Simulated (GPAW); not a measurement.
# Calculated records

Ga K ELNES/XANES of zinc-blende (GaAs)₁₋ₓ(GaP)ₓ at x = 0.25 from DFT. The cell holds 16 atoms: 8 Ga, 6 As and 2 P. Its edges and angles: a = 7.923 Å, b = 7.923 Å, c = 7.923 Å, α = 60.0°, β = 60.0°, γ = 60.0°. 16-atom zinc-blende cell, 2 of 8 As sites taken by P at random, lattice constants typed for the ends and interpolated (Vegard), atoms relaxed. The calculation used X-ray absorption from dipole matrix elements to empty bands, plane-wave PAW LDA (and 2 further levels or steps) in GPAW 26.7.0, with absorber element Ga, edge K, core hole XCH, cutoff 400 eV, 3×3×3 k-mesh, smearing width 0.04 eV, charge keyword -1 e, hole distance 7.923 Å, k mesh spectrum 4×4×4, empty bands 180, core width tabulated 1.82 eV in one of its runs. The absorber and edge are Ga K, atom 1 of the ground-state input (counted from 1) and the surroundings are 1 P at 2.39 Å and 3 As at 2.44 Å (tetrahedral). The highest intensity below 24 eV is 4.2 eV above the zero, height 1.83. It took 4 runs, 9.4 min in all on 4 MPI ranks of Arm Neoverse V1, shared host (the runs of this entry). The Ga K edge of atom 1, with 1 P at 2.39 Å and 3 As at 2.44 Å (tetrahedral), has its highest intensity of the first 24 eV at 4.2 eV above the zero, 1.8 times the mean level of the first 20 eV (Gaussian full width 1.82 eV up to 4 eV, rising linearly to 3.5 eV at 25 eV). The script folds with a Gaussian, whereas the core hole's own line is a Lorentzian, so the onset is too steep and the first peak too high.

[Hosts, paths, dates, database ids (printed as entryN), source tags and the programs' standing remarks are cut or masked in the printed files.]

[Lists of maxima count a maximum above −3 eV only where it reaches 4 % of the highest in the window and stands out from its surroundings by 2 % of it (1.5 % where it reaches 55 %); shoulders and weaker maxima are passed over, and of the rest the first, up to two pre-edge ones and the few strongest are named.]
